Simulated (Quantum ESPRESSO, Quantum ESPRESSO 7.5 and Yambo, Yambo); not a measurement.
**PdS2 (1T monolayer): a self-consistent loop beyond G0W0, cycle by cycle**

Aim: iterate the self-energy on PdS2 (1T monolayer) and follow the gap from cycle to cycle.

Method: PBE and many-body steps on it, plane waves, in Quantum ESPRESSO 7.5 and Yambo 5.3.0.

In doubt: a PseudoDojo file used here is known to give poor structures and forces, which bears on pressures, cells, forces and phonons.

## (1) The structure

The cell holds 3 atoms: 1 Pd and 2 S. Its edges and angles: a = 3.550 Å, b = 3.550 Å, c = 15.000 Å, α = 90.0°, β = 90.0°, γ = 120.0°. Vacuum lies along c.

The structure was relaxed with PBE. The runs that relaxed it are not among those shown.

## (2) Empty states on the mesh, 6×6×1 mesh, 91 bands

This step: Quantum ESPRESSO 7.5; DFT, PBE, plane waves, norm-conserving pseudopotentials.

The sums over transitions need many empty states on a uniform mesh; this step solves for them.

File pw.in:

```
&control
  calculation = 'nscf'
  prefix = 'x'
  outdir = 'o'
  pseudo_dir = 'pseudo'
/
&system
  ibrav = 0
  nat = 3
  ntyp = 2
  ecutwfc = 74.0
  nbnd = 91
  force_symmorphic = .true.
/
&electrons
  conv_thr = 1e-9
  electron_maxstep = 80
  diago_full_acc = .true.
  diago_thr_init = 5e-6
/
ATOMIC_SPECIES
  Pd 106.42 Pd.upf
  S 32.06 S.upf
CELL_PARAMETERS angstrom
  3.5501569338 0.0000000000 0.0000000000
  -1.7750784670 3.0745260921 0.0000000000
  0.0000000000 0.0000000000 15.0000000000
ATOMIC_POSITIONS crystal
  Pd 0.0000000000 0.0000000000 0.5000000000
  S 0.3333333333 0.6666666667 0.5829582139
  S 0.6666666667 0.3333333333 0.4170417861
K_POINTS automatic
  6 6 1 0 0 0
```

The run is started by

```bash
> OMP_NUM_THREADS=1 mpirun -n 4 pw.x -nk 4 -in pw.in > pw.out
```

The program printed:

```text
Program PWSCF v.7.5 starts

     This program is part of the open-source Quantum ESPRESSO suite
     for quantum simulation of materials; please cite
         "P. Giannozzi et al., J. Phys.:Condens. Matter 21 395502 (2009);
         "P. Giannozzi et al., J. Phys.:Condens. Matter 29 465901 (2017);
         "P. Giannozzi et al., J. Chem. Phys. 152 154105 (2020);
     in publications or presentations arising from this work. More details at

     Atomic positions and unit cell read from directory:
     o/x.save/

     Message from routine setup:
[...]
32.9853  33.1677  33.2460

          k = 0.0000 0.3849 0.0000 ( 11890 PWs)   bands (ev):

[...]
29.1933  29.3617  29.5198  29.6404  30.0245  30.8693  31.1047  31.3517
    31.5728  32.0073  32.4200  32.4497  32.8373  33.0276  33.3121  33.7000
    34.1343  34.2112  34.6898

          k = 0.0000-0.5774 0.0000 ( 11910 PWs)   bands (ev):

     [... further k-points ...]

     highest occupied, lowest unoccupied level (ev):    -1.1743    0.3296

     XML data file, pseudopotentials, collected wavefunctions

=------------------------------------------------------------------------------=
   JOB DONE.
=------------------------------------------------------------------------------=
```

Elapsed: 19 s, on 4 MPI ranks of Arm Neoverse V2, shared host; peak memory 0.67 GiB.

Numbers from this step:

* gap: 1.504 eV
* k of the valence top: 0, 0, 0
* k of the conduction bottom: 0, 0.1667, 0
* least direct gap: 1.602 eV
* k points computed: 7
* lowest point of the top converged band, above the valence top: 33.61 eV

On this mesh the gap is 1.504 eV.

The density comes from a self-consistent run that is not shown.

## (3) Conversion and set-up

This step: Yambo 5.3.0; conversion and set-up on PBE, plane waves, norm-conserving pseudopotentials.

The states are converted to the many-body program's format and the q mesh is built.

The run is started by

```bash
> (cd o/x.save; p2y > p2y.log; mv SAVE ../..); yambo > setup.log
```

The program printed:

```text
 Yambo, version 5.3.0

 [02] CORE Variables Setup
 =========================

  [02.01] Unit cells
  ==================

  Cell kind             :  HCP
  Atoms in the cell     :  Pd  S
  number of Pd atoms    :  1
  number of S  atoms    :  2

  List of atomic masses
  Mass of Pd    :  106.4200
  Mass of S     :  32.06000

  List of atomic coordinates    : [cc]
  Pd1       :   0.00000   0.00000  14.17295  order 1
  S1       : -0.46142E-09   3.8733       16.524      order 2
  S2       :   3.35441   1.93667  11.82142  order 3

[...]
BZ  Q-points                                      :   36

 K/Q-points units:
 rlu = crystal or reduced units; cc = cartesian coordinates; iku = interal k-units

 Q [1]          [rlu]:  0.000000  0.000000  0.000000
 Q [2]          [rlu]: -0.38927E-16  0.16667       0.0000
 Q [3]          [rlu]: -0.77854E-16  0.33333       0.0000
 Q [4]          [rlu]:  0.11678E-15 -0.50000       0.0000
 Q [5]          [rlu]:  0.166667  0.166667  0.000000
 Q [6]          [rlu]:  0.166667  0.333333  0.000000
 Q [7]          [rlu]:  0.333333  0.333333  0.000000

  [03.01] X indexes
  =================

   [03.01.01] Sigma indexes
   ========================

 [06] Game Over & Game summary
```

## (4) G0W0

G0W0 replaces the xc potential by the self-energy, built once from these orbitals. Only a window of levels is corrected, while the sums run over the empty bands that the input names.

This step: G0W0 on PBE, plane waves, norm-conserving pseudopotentials.

File gw1.in:

```
HF_and_locXC
gw0
dyson
ppa
em1d
rim_cut
rim_w
RandQpts= 3000000
RandGvec= 100 RL
CUTGeo= "slab z"
RandGvecW= 9 RL
EXXRLvcs= 74 Ry
VXCRLvcs= 296 Ry
Chimod= "HARTREE"
% BndsRnXp
 1 | 91 |
%
NGsBlkXp= 8 Ry
% LongDrXp
 1 | 1 | 0 |
%
% GbndRnge
 1 | 91 |
%
DysSolver= "n"
ExtendOut
PPAPntXp= 27.21138 eV
% QPkrange
 1 | 7 | 6 | 20 |
%
```

The run is started by

```bash
> OMP_NUM_THREADS=1 mpirun -n 4 yambo -F gw1.in -J gw1 -C gw1 > gw1.log
```

The program printed:

```text
 Yambo, version 5.3.0

 [02] CORE Variables Setup
 =========================

  [... cell, symmetries and grids as in the set-up ...]

  [02.05] Energies & Occupations
  ==============================

  [X] === General ===
  [X] Electronic Temperature                        :  0.000000  0.000000 [eV K]
  [X] Bosonic    Temperature                        :  0.000000  0.000000 [eV K]
  [X] Finite Temperature mode                       : no
  [X] El. density                                   :  0.18323E+24 [cm-3]
  [X] Fermi Level                                   : -1.174310 [eV]

  [X] === Gaps and Widths ===
  [X] Conduction Band Min                           :  1.503931 [eV]
  [X] Valence Band Max                              :  0.000000 [eV]
  [X] Filled Bands                                  :  15
  [X] Empty Bands                                   :   16   91
  [X] Direct Gap                                    :  1.601888 [eV]
  [X] Direct Gap localized at k                     :  2
  [X] Indirect Gap                                  :  1.503931 [eV]
  [X] Indirect Gap between kpts                     :  1  2
  [X] Last valence band width                       :  1.252275 [eV]
  [X] 1st conduction band width                     :  1.047930 [eV]

 [03] Transferred momenta grid and indexing
 ==========================================

 IBZ Q-points                                      :   7
 BZ  Q-points                                      :   36

 K/Q-points units:
 rlu = crystal or reduced units; cc = cartesian coordinates; iku = interal k-units

 Q [1]          [rlu]:  0.000000  0.000000  0.000000
 Q [2]          [rlu]: -0.38927E-16  0.16667       0.0000
 Q [3]          [rlu]: -0.77854E-16  0.33333       0.0000
 Q [4]          [rlu]:  0.11678E-15 -0.50000       0.0000
 Q [5]          [rlu]:  0.166667  0.166667  0.000000
 Q [6]          [rlu]:  0.166667  0.333333  0.000000
 Q [7]          [rlu]:  0.333333  0.333333  0.000000

 [04] Coloumb potential Random Integration (RIM)
 ===============================================

 Performing RIM of v_slab

  [04.01] RIM initialization
  ==========================

  * Diagonal components only detected *

  8 x (sBL volume)        :  0.049890 [a.u.]
  sBZ random points       :  3000000
  Points outside the sBZ  :  24000829
  RL volume               :  0.224505 [a.u.]
  Integrated volume       :  0.224497 [a.u.]

  [04.02] RIM integrals
  =====================

  Gamma point sphere radius             :  0.042321 [a.u.]
  Points outside the sphere             :  2398884
  [Int_sBZ(q=0) 1/q^2]*(Vol_sBZ)^(-1/3) =:  7.540131
                                 should be <:  7.795600

  Summary of Coulomb integrals for non-metallic bands |Q|[au] RIM/Bare

  Q [1] 0.100000E-4 0.967229 * Q [2] 0.180240 1.021878
  Q [5] 0.312185 1.031273 * Q [3] 0.360480 1.027304
  Q [6] 0.476871 1.018638 * Q [4] 0.540720 1.015160
  Q [7] 0.624370 1.011481
  Non-periodic chartesian directions : none
  Optical renormalization            :  28.34589 [au]
  Polarizability dimension           : length

 [05] Coloumb potential CutOffslab
 =================================

 Cut directionsZ
 Slab Cutoff:Z
 Symmetry test passed : yes

 [06] Dipoles
 ============

  [06.01] Setup: observables and procedures
  =========================================

  [WARNING] [x,Vnl] slows the Dipoles computation. To neglect it rename the ns.kb_pp file

 [07] Dynamic Dielectric Matrix (PPA)
 ====================================

 [WR./gw1//ndb.pp]---------------------------------------------------------------
  Brillouin Zone Q/K grids (IBZ/BZ)                :    7   36    7   36
  RL vectors                                       :  14339 [WF]
  Coulomb cutoff potential                         : slab z
  Electronic Temperature                           :  0.000000 [K]
  Bosonic    Temperature                           :  0.000000 [K]
  PPA    diel. fun.  energies                      : Perdew, Burke & Ernzerhof(X)+Perdew, Burke & Ernzerhof(C)
[...]
<7|nlXC|7> = -23.86002  0.81058E-17 <7|lXC|7> = -19.07298  0.18882E-15
 <8|nlXC|8> = -23.86001  0.13676E-17 <8|lXC|8> = -19.07298  0.37763E-15
 <9|nlXC|9> = -21.73622 -0.52444E-17 <9|lXC|9> = -16.05477 -0.75527E-15
 <10|nlXC|10> = -28.26381 -0.21084E-16 <10|lXC|10> = -22.46087 -0.37763E-15
 <11|nlXC|11> = -28.26379  0.83226E-17 <11|lXC|11> = -22.46086  0.75527E-15
[...]
Corrections @ K [2] :  [eV]
[...]
Corrections @ K [3] :  [eV]
[...]
Corrections @ K [4] :  [eV]
[...]
Corrections @ K [5] :  [eV]
[...]
Corrections @ K [6] :  [eV]
[...]
Corrections @ K [7] :  [eV]
[...]
<18|nlXC|18> = -5.828254  0.69751E-18 <18|lXC|18> = -10.93129 -0.70806E-16
 <19|nlXC|19> = -3.805426 -0.53262E-18 <19|lXC|19> = -8.273864  0.000000
 <20|nlXC|20> = -3.805424 -0.99719E-18 <20|lXC|20> = -8.273861  0.23602E-15

  [08.01] Hartree-Fock occupations report
  =======================================

  [Hartree-Fock] === General ===
  [Hartree-Fock] Electronic Temperature             :  0.000000  0.000000 [eV K]
  [Hartree-Fock] Bosonic    Temperature             :  0.000000  0.000000 [eV K]
  [Hartree-Fock] Finite Temperature mode            : no
  [Hartree-Fock] El. density                        :  0.18323E+24 [cm-3]
  [Hartree-Fock] Fermi Level                        : -1.174310 [eV]

  [Hartree-Fock] === Gaps and Widths ===
  [Hartree-Fock] Conduction Band Min                :  4.280000 [eV]
  [Hartree-Fock] Valence Band Max                   : -1.885561 [eV]
  [Hartree-Fock] Filled Bands                       :  15
  [Hartree-Fock] Empty Bands                        :   16   91
  [Hartree-Fock] Direct Gap                         :  6.701381 [eV]
  [Hartree-Fock] Direct Gap localized at k          :  2
  [Hartree-Fock] Indirect Gap                       :  6.165561 [eV]
  [Hartree-Fock] Indirect Gap between kpts          :  1  2
  [Hartree-Fock] Last valence band width            :  3.395245 [eV]
  [Hartree-Fock] 1st conduction band width          :  1.522338 [eV]

 [09] Dyson equation: Newton solver
 ==================================

  [09.01] RIM-W interpolation
  ===========================

  [WARNING] RIM-W works only for 2D semiconductors with slab cutoff
  Found compatible q grid: 2D
  q_min[ 1 ]:  0.16667      0.35488E-11   0.0000     [rlu]
   0.166667  0.083333  0.000000 [iku]
  q_min[ 2 ]:  0.38927E-16  0.16667       0.0000     [rlu]
   0.38927E-16  0.16667       0.0000     [iku]
  G-vectors :   9
  G-vectors loaded:   63
  Number of interpolated frequencies:  2

  Evaluating coefficients q = 0
  Evaluating coefficients q = 0

  [09.02] RIM-W integrals
  =======================

  8 x (sBL volume)        :  0.049890 [a.u.]
  sBZ random points       :  3000000
  Points outside the sBZ  :  24000829
  RL volume               :  0.224505 [a.u.]
  Integrated volume       :  0.224497 [a.u.]

  [09.03] RIM integrals
  =====================

  Comparison between head Wc = W - v averages: < Wc > [au] RIM-W/RIM

   < -Wc [Q = 1] > 0.401494E-1 0.617770E-4 * < -Wc [Q = 2] > 0.005647 0.005456
   < -Wc [Q = 3] > 0.100421E-2 0.983228E-3 * < -Wc [Q = 4] > 0.334577E-3 0.331033E-3
   < -Wc [Q = 5] > 0.001475 0.001439 * < -Wc [Q = 6] > 0.472730E-3 0.466948E-3
   < -Wc [Q = 7] > 0.216612E-3 0.214181E-3

  Comparison between head Wc = W - v averages: < Wc > [au] RIM-W/RIM

   < -Wc [G = 1,G`=0] > 0.401494E-1 0.617770E-4 * < -Wc [G = 2,G`=0] >-0.002362 0.000000
   < -Wc [G = 3,G`=0] >-0.002361 0.000000 * < -Wc [G = 4,G`=0] > 0.447124E-4  0.00000
   < -Wc [G = 5,G`=0] > 0.446718E-4  0.00000 * < -Wc [G = 6,G`=0] > 0.132180E-3  0.00000
   < -Wc [G = 7,G`=0] > 0.132215E-3  0.00000 * < -Wc [G = 8,G`=0] >-0.338135E-4  0.00000
   < -Wc [G = 9,G`=0] >-0.338137E-4  0.00000

 [10] G0W0 (W PPA)
 =================

 [  GW  ] Bands range     :    1   91
 [GW/PPA] G damping       :  0.100000 [eV]

 QP @ state[ 1 ] K range:   1   7
 QP @ state[ 1 ] b range:   6  20

  Sc/G bands                                       :    1   91
  Sc/G damping                                     :  0.100000 ev
  Sc bands terminator                              : no
  Sx RL components                                 :  11867

  QP @ state[ 1 ] K range                          :   1   7
  QP @ state[ 1 ] b range                          :   6  20
  GF energies kind                                 : Perdew, Burke & Ernzerhof(X)+Perdew, Burke & Ernzerhof(C)
  GF WF`s kind                                     : Perdew, Burke & Ernzerhof(X)+Perdew, Burke & Ernzerhof(C)
  Xs energies kind                                 : Perdew, Burke & Ernzerhof(X)+Perdew, Burke & Ernzerhof(C)
  Xs WF`s kind                                     : Perdew, Burke & Ernzerhof(X)+Perdew, Burke & Ernzerhof(C)

 [14] Game Over & Game summary
```

Numbers from this step:

```yaml
g0w0_gap_on_the_mesh: 2.605 eV
starting_gap_on_the_mesh: 1.504 eV
k_of_the_valence_top: 0, 0, 0
k_of_the_conduction_bottom: 0, 0.1667, 0
least_direct_g0w0_gap_on_the_computed_points: 2.649 eV
z_at_the_valence_top: 0.7125
z_at_the_conduction_bottom: 0.7160
```

The gap on the mesh goes from 1.50 eV to 2.60 eV, a correction of +1.10 eV.

## (5) evGW0, cycle 1

This step: evGW0 on PBE, plane waves, norm-conserving pseudopotentials.

gw2.in, as its differences from gw1.in of step 4:

```diff
@@ -30 +30,2 @@
 %
+GfnQPdb= "E < ./gw1/ndb.QP"
```

The run is started by

```bash
> OMP_NUM_THREADS=1 mpirun -n 4 yambo -F gw2.in -J gw2,gw1_W -C gw2 > gw2.log
```

The program printed:

```text
 Yambo, version 5.3.0

 [02] CORE Variables Setup
 =========================

  [... cell, symmetries and grids as in the set-up ...]

  [02.05] Energies & Occupations
  ==============================

  [X] === General ===
  [X] Electronic Temperature                        :  0.000000  0.000000 [eV K]
  [X] Bosonic    Temperature                        :  0.000000  0.000000 [eV K]
  [X] Finite Temperature mode                       : no
  [X] El. density                                   :  0.18323E+24 [cm-3]
  [X] Fermi Level                                   : -1.174310 [eV]

  [X] === Gaps and Widths ===
  [X] Conduction Band Min                           :  1.503931 [eV]
  [X] Valence Band Max                              :  0.000000 [eV]
  [X] Filled Bands                                  :  15
  [X] Empty Bands                                   :   16   91
  [X] Direct Gap                                    :  1.601888 [eV]
  [X] Direct Gap localized at k                     :  2
  [X] Indirect Gap                                  :  1.503931 [eV]
  [X] Indirect Gap between kpts                     :  1  2
  [X] Last valence band width                       :  1.252275 [eV]
  [X] 1st conduction band width                     :  1.047930 [eV]

 [03] Transferred momenta grid and indexing
 ==========================================

 IBZ Q-points                                      :   7
 BZ  Q-points                                      :   36

 K/Q-points units:
 rlu = crystal or reduced units; cc = cartesian coordinates; iku = interal k-units

 Q [1]          [rlu]:  0.000000  0.000000  0.000000
 Q [2]          [rlu]: -0.38927E-16  0.16667       0.0000
 Q [3]          [rlu]: -0.77854E-16  0.33333       0.0000
[...]
[G+QP] Indirect Gap                               :  2.605813 [eV]
  [G+QP] Indirect Gap between kpts                  :  1  2
  [G+QP] Last valence band width                    :  1.371613 [eV]
  [G+QP] 1st conduction band width                  :  1.118228 [eV]

  [coarse-grid] Minimum Bare Gap        [ev]:  1.503931
  [coarse-grid] Minimum Gap Correction  [ev]:  1.101883

  Eqp @ K [1]
  -81.84233 -48.81692 -48.81692 -48.73900 -12.89415 -11.25231  -4.78161  -4.78180
   -4.75171     -2.53452     -2.53389    -0.693226    -0.664510      0.00000    -0.100265E-2   3.72304
   3.723092  5.778884  6.441021  7.216784  7.634770  9.104455  9.616269  9.616269
[...]
Eqp @ K [2]
[...]
Eqp @ K [3]
[...]
Eqp @ K [4]
[...]
Eqp @ K [5]
[...]
Eqp @ K [6]
[...]
Eqp @ K [7]
[...]
2.70195   8.94162   9.72141   9.72166  10.01756  10.18512  10.55617  10.55617
   11.65084  11.65084  11.86921  11.95179  12.35536  12.35536  13.20777  13.20777

 [08] Dipoles
 ============

  [08.01] Setup: observables and procedures
  =========================================

 [09] Dynamic Dielectric Matrix (PPA)
 ====================================

  Sc/G bands                                       :    1   91
  Sc/G damping                                     :  0.100000 ev
  Sc bands terminator                              : no
  Sx RL components                                 :  11867

  QP @ state[ 1 ] K range                          :   1   7
  QP @ state[ 1 ] b range                          :   6  20
  GF energies kind                                 : Perdew, Burke & Ernzerhof(X)+Perdew, Burke & Ernzerhof(C)+ E < ./gw1/ndb.QP + @E Fit
  GF WF`s kind                                     : Perdew, Burke & Ernzerhof(X)+Perdew, Burke & Ernzerhof(C)
  Xs energies kind                                 : Perdew, Burke & Ernzerhof(X)+Perdew, Burke & Ernzerhof(C)
  Xs WF`s kind                                     : Perdew, Burke & Ernzerhof(X)+Perdew, Burke & Ernzerhof(C)

 [16] Game Over & Game summary
```

This step gave:

| Item | Value |
| --- | --- |
| quasiparticle gap on the mesh | 2.785 eV |
| gap of the density functional on the mesh | 1.504 eV |
| k of the valence top | 0, 0, 0 |
| k of the conduction bottom | 0, 0.1667, 0 |
| least direct quasiparticle gap on the computed points | 2.827 eV |
| Z at the valence top | 0.7139 |
| Z at the conduction bottom | 0.7473 |

Against G0W0 in Yambo (6×6×1 mesh, 91 bands, screening to 108.8 eV, Godby-Needs plasmon pole), the gap moves by +0.180 eV.

The program's own table gives 3.063 eV, which is too large where the input levels are shifted: this version takes Σc at the unshifted level E₀, yet steps from the shifted one. The value above is the Newton step from E₀, E₀ + Z(Σc + Σx − Vxc), rebuilt from the printed columns.

## (6) evGW0, cycle 2

The corrected levels of the last cycle go back in.

gw3.in, as its differences from gw2.in of step 5:

```diff
@@ -30,2 +30,2 @@
 %
-GfnQPdb= "E < ./gw1/ndb.QP"
+GfnQPdb= "E < ./gw2_fix/ndb.QP"
```

The run is started by

```bash
> OMP_NUM_THREADS=1 mpirun -n 4 yambo -F gw3.in -J gw3,gw1_W -C gw3 > gw3.log
```

The program printed:

```text
 Yambo, version 5.3.0

 [02] CORE Variables Setup
 =========================

  [... cell, symmetries and grids as in the set-up ...]

  [02.05] Energies & Occupations
  ==============================

  [X] === General ===
  [X] Electronic Temperature                        :  0.000000  0.000000 [eV K]
  [X] Bosonic    Temperature                        :  0.000000  0.000000 [eV K]
  [X] Finite Temperature mode                       : no
  [X] El. density                                   :  0.18323E+24 [cm-3]
[...]
Sx RL components                                 :  11867

  QP @ state[ 1 ] K range                          :   1   7
  QP @ state[ 1 ] b range                          :   6  20
  GF energies kind                                 : Perdew, Burke & Ernzerhof(X)+Perdew, Burke & Ernzerhof(C)+ E < ./gw1/ndb.QP + @E Fit+ E < ./gw2_fix/
  GF WF`s kind                                     : Perdew, Burke & Ernzerhof(X)+Perdew, Burke & Ernzerhof(C)
  Xs energies kind                                 : Perdew, Burke & Ernzerhof(X)+Perdew, Burke & Ernzerhof(C)
  Xs WF`s kind                                     : Perdew, Burke & Ernzerhof(X)+Perdew, Burke & Ernzerhof(C)

 [16] Game Over & Game summary
```

Numbers from this step:

* quasiparticle gap on the mesh: 2.812 eV
* gap of the density functional on the mesh: 1.504 eV
* k of the valence top: 0, 0, 0
* k of the conduction bottom: 0, 0.1667, 0
* least direct quasiparticle gap on the computed points: 2.853 eV

Against the cycle before, the gap moves by +0.027 eV.

The program's own table gives 3.130 eV, which is too large where the input levels are shifted: this version takes Σc at the unshifted level E₀, yet steps from the shifted one. The value above is the Newton step from E₀, E₀ + Z(Σc + Σx − Vxc), rebuilt from the printed columns.

(Continued in part 2 of 2.)

[Paths, hosts, dates, memory and timing lines, banners, echoed tables and standing remarks are left out of the program output.]

[Logs are printed without paths, hosts, clocks, repeated set-up lines and the standing remarks that a program may print on its own settings, such as how far it seeks lower states.]

[Runs of the session that timed out or met a known fault of the program may be left out.]

[Hosts, paths, dates, database ids (printed as entryN), source tags and the programs' standing remarks are cut or masked in the printed files.]
